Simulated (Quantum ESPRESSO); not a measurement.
# AlGa3P4 (ordered alloy, x = 0.75, cubic ordering, run in its primitive cell, cell built by hand): band edges, effective masses and transport, part 5 of 8

Aim: where do the bands of AlGa3P4 (ordered alloy, x = 0.75, cubic ordering, run in its primitive cell, cell built by hand) have their extrema, how heavy are electrons and holes, and what Seebeck coefficient follows?

Quantum ESPRESSO 7.5; DFT PBEsol, scalar-relativistic, plane waves, GBRV ultrasoft pseudopotentials.

So far, gap on the ground-state mesh (eV): step 2 (a first look on a coarse mesh) 1.53; step 3 (relaxing cell and atoms, occupations fixed, SCF threshold …) 1.51. The relaxed cell has a = 5.440 Å (conventional setting).

The structure was built from a prototype and need not be the compound's stable phase.

## Step 6: Bands along a path

The levels are followed along a path through the zone.

A path through the symmetry points, for the eye.

Input file bands.in:

```
&CONTROL
  verbosity = 'high'
  calculation = 'bands'
  prefix      = 'x'
  outdir      = './tmp'
  pseudo_dir  = './pseudo'
/
&SYSTEM
  nbnd = 54
  ibrav       = 0
  nat         = 8
  ntyp        = 3
  ecutwfc     = 45.0
  ecutrho     = 270.0
  occupations = 'fixed'
/
&ELECTRONS
  diago_full_acc = .true.
  diago_thr_init = 1.0d-9
  conv_thr         = 1.0d-12
  mixing_beta      = 0.7
  electron_maxstep = 100
/
ATOMIC_SPECIES
 Ga     69.7230  Ga.upf
 Al     26.9815  Al.upf
 P      30.9738  P.upf
CELL_PARAMETERS angstrom
     5.440053927    0.000000000    0.000000000
     0.000000000    5.440053927    0.000000000
     0.000000000    0.000000000    5.440053927
ATOMIC_POSITIONS crystal
 Ga     0.000000000   0.000000000   0.500000000
 Ga     0.000000000   0.500000000   0.000000000
 Ga     0.500000000   0.000000000   0.000000000
 Al     0.500000000   0.500000000   0.500000000
 P      0.249873399   0.249873399   0.750126601
 P      0.249873399   0.750126601   0.249873399
 P      0.750126601   0.249873399   0.249873399
 P      0.750126601   0.750126601   0.750126601
K_POINTS crystal
 50
   0.000000000  0.000000000  0.000000000 1
   0.000000000  0.062500000  0.000000000 1
   0.000000000  0.125000000  0.000000000 1
   0.000000000  0.187500000  0.000000000 1
   0.000000000  0.250000000  0.000000000 1
   0.000000000  0.312500000  0.000000000 1
   0.000000000  0.375000000  0.000000000 1
   0.000000000  0.437500000  0.000000000 1
      [... 42 more points cut here ...]
```

Run with:

```console
OMP_NUM_THREADS=1 mpirun -n 4 pw.x -nk 4 -in bands.in > bands.out
```

The log of the run:

```text
[banner, memory and clock lines left out]
Program PWSCF v.7.5

     Atomic positions and unit cell read from directory:
     ./tmp/x.save/

     Message from routine setup:
     using ibrav=0 with symmetry is DISCOURAGED, use correct ibrav instead

     G-vector sticks info

     bravais-lattice index     =            0
     lattice parameter (alat)  =      10.2802  a.u.
     unit-cell volume          =    1086.4412 (a.u.)^3
     number of atoms/cell      =            8
     number of atomic types    =            3
     number of electrons       =        80.00
     number of Kohn-Sham states=           54
     kinetic-energy cutoff     =      45.0000  Ry
     charge density cutoff     =     270.0000  Ry
     Exchange-correlation= SLA  PW   PSX  PSC
                           (   1   4  10   8   0   0   0)

     celldm(1)=  10.280212  celldm(2)=   0.000000  celldm(3)=   0.000000
     celldm(4)=   0.000000  celldm(5)=   0.000000  celldm(6)=   0.000000

     crystal axes: (cart. coord. in units of alat)
               a(1) = (   1.000000   0.000000   0.000000 )
               a(2) = (   0.000000   1.000000   0.000000 )
               a(3) = (   0.000000   0.000000   1.000000 )

     reciprocal axes: (cart. coord. in units 2 pi/alat)
               b(1) = (  1.000000  0.000000  0.000000 )
               b(2) = (  0.000000  1.000000  0.000000 )
               b(3) = (  0.000000  0.000000  1.000000 )

     PseudoPot. # 1 for Ga read from file:
     ./pseudo/Ga.upf
     Pseudo is Ultrasoft + core correction, Zval = 19.0
     Using radial grid of  871 points,  6 beta functions with:
                l(1) =   0
                l(2) =   0
                l(3) =   1
                l(4) =   1
                l(5) =   2
                l(6) =   2
     Q(r) pseudized with  8 coefficients,  rinner =    1.250   1.250   1.250
                                                       1.250   1.250

     PseudoPot. # 2 for Al read from file:
     ./pseudo/Al.upf
     Pseudo is Ultrasoft + core correction, Zval =  3.0
     Using radial grid of  893 points,  3 beta functions with:
                l(1) =   0
                l(2) =   1
                l(3) =   2
     Q(r) pseudized with  8 coefficients,  rinner =    0.900   0.900   0.900
                                                       0.900   0.900

     PseudoPot. # 3 for P  read from file:
     ./pseudo/P.upf
     Pseudo is Ultrasoft + core correction, Zval =  5.0
     Using radial grid of  903 points,  6 beta functions with:
                l(1) =   0
                l(2) =   0
                l(3) =   1
                l(4) =   1
                l(5) =   2
                l(6) =   2
     Q(r) pseudized with  8 coefficients,  rinner =    1.300   1.300   1.300
                                                       1.300   1.300

     atomic species   valence    mass     pseudopotential
     Ga               19.00    69.72300     Ga( 1.00)
     Al                3.00    26.98150     Al( 1.00)
     P                 5.00    30.97380     P ( 1.00)

     24 Sym. Ops. (no inversion) found

   Cartesian axes

     site n.     atom                  positions (alat units)
         1        Ga     tau(   1) = (   0.0000000   0.0000000   0.5000000  )
         2        Ga     tau(   2) = (   0.0000000   0.5000000   0.0000000  )
         3        Ga     tau(   3) = (   0.5000000   0.0000000   0.0000000  )
         4        Al     tau(   4) = (   0.5000000   0.5000000   0.5000000  )
         5        P      tau(   5) = (   0.2498734   0.2498734   0.7501266  )
         6        P      tau(   6) = (   0.2498734   0.7501266   0.2498734  )
         7        P      tau(   7) = (   0.7501266   0.2498734   0.2498734  )
         8        P      tau(   8) = (   0.7501266   0.7501266   0.7501266  )

   Crystallographic axes

     site n.     atom                  positions (cryst. coord.)
         1        Ga     tau(   1) = (  0.0000000  0.0000000  0.5000000  )
         2        Ga     tau(   2) = (  0.0000000  0.5000000  0.0000000  )
         3        Ga     tau(   3) = (  0.5000000  0.0000000  0.0000000  )
         4        Al     tau(   4) = (  0.5000000  0.5000000  0.5000000  )
         5        P      tau(   5) = (  0.2498734  0.2498734  0.7501266  )
         6        P      tau(   6) = (  0.2498734  0.7501266  0.2498734  )
         7        P      tau(   7) = (  0.7501266  0.2498734  0.2498734  )
         8        P      tau(   8) = (  0.7501266  0.7501266  0.7501266  )

     number of k points=    50
                       cart. coord. in units 2pi/alat
        k(    1) = (   0.0000000   0.0000000   0.0000000), wk =   0.0400000
        k(    2) = (   0.0000000   0.0625000   0.0000000), wk =   0.0400000
        k(    3) = (   0.0000000   0.1250000   0.0000000), wk =   0.0400000
        k(    4) = (   0.0000000   0.1875000   0.0000000), wk =   0.0400000
        k(    5) = (   0.0000000   0.2500000   0.0000000), wk =   0.0400000
        k(    6) = (   0.0000000   0.3125000   0.0000000), wk =   0.0400000
        [...]

                       cryst. coord.
        k(    1) = (   0.0000000   0.0000000   0.0000000), wk =   0.0400000
        k(    2) = (   0.0000000   0.0625000   0.0000000), wk =   0.0400000
        k(    3) = (   0.0000000   0.1250000   0.0000000), wk =   0.0400000
        k(    4) = (   0.0000000   0.1875000   0.0000000), wk =   0.0400000
        k(    5) = (   0.0000000   0.2500000   0.0000000), wk =   0.0400000
        k(    6) = (   0.0000000   0.3125000   0.0000000), wk =   0.0400000
        [...]

     Dense  grid:    81217 G-vectors     FFT dimensions: (  54,  54,  54)

     Smooth grid:    44059 G-vectors     FFT dimensions: (  45,  45,  45)

     Dynamical RAM for                 wfc:       4.56 MB

     Dynamical RAM for     wfc (w. buffer):       4.56 MB

     Dynamical RAM for           str. fact:       3.72 MB

     Dynamical RAM for           local pot:       0.00 MB

     Dynamical RAM for          nlocal pot:      11.41 MB

     Dynamical RAM for                qrad:       3.96 MB

     Dynamical RAM for          rho,v,vnew:       7.32 MB

     Dynamical RAM for           G-vectors:       4.98 MB

     Dynamical RAM for          h,s,v(r/c):       0.53 MB

     Dynamical RAM for          <psi|beta>:       0.11 MB

     Dynamical RAM for                 psi:       9.13 MB

     Dynamical RAM for                hpsi:       9.13 MB

     Dynamical RAM for                spsi:       9.13 MB

     Dynamical RAM for      wfcinit/wfcrot:       9.19 MB

     Dynamical RAM for           addusdens:      59.79 MB

     The potential is recalculated from file :
     ./tmp/x.save/charge-density

     Starting wfcs are   56 randomized atomic wfcs

     Band Structure Calculation
     Davidson diagonalization with overlap

     Computing kpt #:     1  of    13 on this pool

     Computing kpt #:     2  of    13 on this pool

     Computing kpt #:     3  of    13 on this pool

     Computing kpt #:     4  of    13 on this pool

     Computing kpt #:     5  of    13 on this pool

     Computing kpt #:     6  of    13 on this pool

     Computing kpt #:     7  of    13 on this pool

     Computing kpt #:     8  of    13 on this pool

     Computing kpt #:     9  of    13 on this pool

     Computing kpt #:    10  of    13 on this pool

     Computing kpt #:    11  of    13 on this pool

     Computing kpt #:    12  of    13 on this pool

     Computing kpt #:    13  of    13 on this pool

     ethr =  1.00E-09,  avg # of iterations = 66.6

     End of band structure calculation

          k = 0.0000 0.0000 0.0000 (  5497 PWs)   bands (ev):

   -86.7159 -86.7159 -86.7159 -86.7155 -86.7155 -86.7155 -86.7141 -86.7141
   -86.7141  -7.4423  -7.4423  -7.4423  -7.3352  -7.3352  -7.3352  -7.2921
    -7.2913  -7.2913  -7.2913  -7.2774  -7.2774  -7.2441  -7.2441  -7.2346
    -5.2890  -2.3997  -2.3997  -2.3997   0.3084   0.3084   1.1308   4.4456
     4.4456   4.4456   4.4773   4.4773   4.4773   7.0369   7.0369   7.0369
     8.5487   8.5487   8.5487   8.6758   8.6758   8.9305   9.6889  11.0378
    11.0378  11.0378  15.9748  16.4665  16.4665  17.7586

          k = 0.0000 0.0625 0.0000 (  5510 PWs)   bands (ev):

   -86.7159 -86.7159 -86.7159 -86.7156 -86.7156 -86.7156 -86.7142 -86.7142
   -86.7142  -7.4419  -7.4418  -7.4418  -7.3362  -7.3352  -7.3352  -7.2921
    -7.2921  -7.2916  -7.2914  -7.2773  -7.2769  -7.2445  -7.2441  -7.2349
    -5.2724  -2.4651  -2.3965  -2.3965   0.3162   0.3702   1.1607   4.3986
     4.4184   4.4184   4.4366   4.4832   4.4832   6.8957   6.9904   6.9904
     8.5195   8.6285   8.6285   8.7594   8.7632   9.0568   9.7718  10.9859
    11.1048  11.1048  16.0599  16.2972  16.4772  17.4832

          k = 0.0000 0.1250 0.0000 (  5530 PWs)   bands (ev):

   -86.7160 -86.7159 -86.7159 -86.7159 -86.7157 -86.7157 -86.7144 -86.7142
   -86.7142  -7.4406  -7.4404  -7.4404  -7.3391  -7.3350  -7.3350  -7.2945
    -7.2945  -7.2917  -7.2902  -7.2770  -7.2755  -7.2455  -7.2441  -7.2358
    -5.2227  -2.6410  -2.3874  -2.3874   0.3388   0.5231   1.2611   4.2708
[...]
11.2960  11.2960  15.8705  16.3079  16.4897  16.9593

          k = 0.0000 0.1875 0.0000 (  5538 PWs)   bands (ev):

[...]
4.1651   4.1823   4.1823   4.6060   4.6060   6.1074   6.6642   6.6642
     8.5418   9.1763   9.2143   9.2143   9.3939   9.7033  10.3491  10.6573
    11.5877  11.5877  15.3525  16.1770  16.3577  16.3578

     [... levels at further points cut ...]
          k = 0.5000 0.5000 0.0000 (  5472 PWs)   bands (ev):

   -86.7158 -86.7157 -86.7157 -86.7157 -86.7154 -86.7154 -86.7142 -86.7141
   -86.7139  -7.4356  -7.4025  -7.4025  -7.3992  -7.3279  -7.3279  -7.3252
    -7.3242  -7.3230  -7.2589  -7.2587  -7.2575  -7.2575  -7.2556  -7.2556
    -3.5314  -3.5139  -3.5139  -3.2033   1.6523   1.6523   1.7275   2.3673
     3.6675   3.7228   3.7228   3.7611   5.8760   5.9173   5.9173   5.9599
    10.1069  10.2604  10.2604  10.5346  12.6967  12.6967  12.8452  12.9181
    12.9449  12.9449  12.9743  13.1645  13.1743  13.2293

     XML data file, pseudopotentials, collected wavefunctions
```

Elapsed: 52 s, on 4 MPI ranks of Intel Xeon 6975P-C (Granite Rapids), shared host; peak memory 0.12 GiB.

Electronic bands along the path, in eV, zero at the Fermi or highest occupied level of the dense run; v1 is the highest filled band, c1 the lowest empty one:

| point | v4 | v3 | v2 | v1 | c1 | c2 | c3 | c4 |
| --- | --- | --- | --- | --- | --- | --- | --- | --- |
| Γ | -2.56 | 0.00 | 0.00 | 0.00 | 1.51 | 1.51 | 1.51 | 1.64 |
| halfway | -2.32 | -1.41 | -0.61 | -0.61 | 1.58 | 2.41 | 2.63 | 2.63 |
| X | -1.67 | -1.67 | -1.54 | -1.54 | 2.15 | 2.31 | 3.67 | 3.74 |
| halfway | -2.24 | -2.21 | -1.22 | -1.16 | 3.19 | 3.38 | 3.59 | 3.75 |
| M | -1.16 | -1.12 | -1.12 | -1.08 | 3.07 | 3.22 | 3.22 | 3.50 |
| halfway | -2.37 | -2.15 | -1.28 | -0.23 | 2.10 | 2.72 | 2.81 | 3.26 |
| Γ | -2.56 | 0.00 | 0.00 | 0.00 | 1.51 | 1.51 | 1.51 | 1.64 |
| halfway | -1.94 | -1.93 | -0.61 | -0.61 | 2.29 | 2.33 | 2.33 | 2.77 |
| R | -1.04 | -0.99 | -0.99 | -0.99 | 1.66 | 1.66 | 1.66 | 2.65 |
| halfway | -1.61 | -1.54 | -1.39 | -1.29 | 2.70 | 2.91 | 3.42 | 3.84 |
| X | -1.67 | -1.67 | -1.54 | -1.54 | 2.15 | 2.31 | 3.67 | 3.74 |
| jump to R | -1.04 | -0.99 | -0.99 | -0.99 | 1.66 | 1.66 | 1.66 | 2.65 |
| halfway | -1.10 | -1.08 | -1.08 | -1.03 | 2.61 | 2.69 | 2.69 | 3.39 |
| M | -1.16 | -1.12 | -1.12 | -1.08 | 3.07 | 3.22 | 3.22 | 3.50 |

The path shows an indirect gap of 1.47 eV (valence top at Γ, conduction bottom between Γ and X). The least direct gap is 1.51 eV.

[end of part 5 of 8]

[Launcher and loader lines and one remark on files are left out of these logs.]

[Logs are printed without paths, hosts, clocks, repeated set-up lines and the standing remarks that a program may print on its own settings, such as how far it seeks lower states.]

[Hosts, paths, dates, database ids (printed as entryN), source tags and the programs' standing remarks are cut or masked in the printed files.]
